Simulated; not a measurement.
Entries from a set of simulations; values are calculated unless marked as measured.

```xyz
6
Lattice="2.465 0.000 0.000 -1.233 2.135 0.000 0.000 0.000 43.481" Properties=species:S:1:pos:R:3 subject="The 3-layer graphene (AB) under a gate" method="plane-wave DFT, PBE-D3(BJ), built-in PAW (set soft_1); PAW set soft_1 (and 2 further levels or steps)" program="unnamed code" settings_of_one_run="cutoff 420 eV, 114×114×1 k-mesh, Fermi-Dirac occupations, smearing width 0.02585 eV, 3 layers, stack 3-layer graphene (AB), gates one, above, added electrons 0, PAW set soft 1, distance from the layer to a gate 5 Å" cost="12 runs, 40 min in all on 4 threads of Arm Neoverse V1, shared host (the runs of this entry)" notes="The program’s warnings: xc potential rough in thin density." gap_with_uncharged_gates="none" gate_voltage_at_10x1e13_holes_per_cm2="-8.01 V" gate_voltage_at_10x1e13_electrons_per_cm2="+7.84 V" total_capacitance_near_8x1e13_holes_per_cm2="2.07 µF/cm²"
C     1.233    0.712   18.350
C     0.000    1.423   18.350
C     0.000    0.000   21.741
C     1.233    0.712   21.741
C     1.233    0.712   25.131
C     0.000    1.423   25.131
```

[Logs are printed without paths, hosts, clocks, repeated set-up lines and the standing remarks that a program may print on its own settings, such as how far it seeks lower states.]

[Hosts, paths, dates, database ids (printed as entryN), source tags and the programs' standing remarks are cut or masked in the printed files.]

[Maps of the electrostatic potential energy from the program leave out the sawtooth potential of an applied field or a dipole correction, so their vacuum need not be flat; planar profiles and work functions include it.]
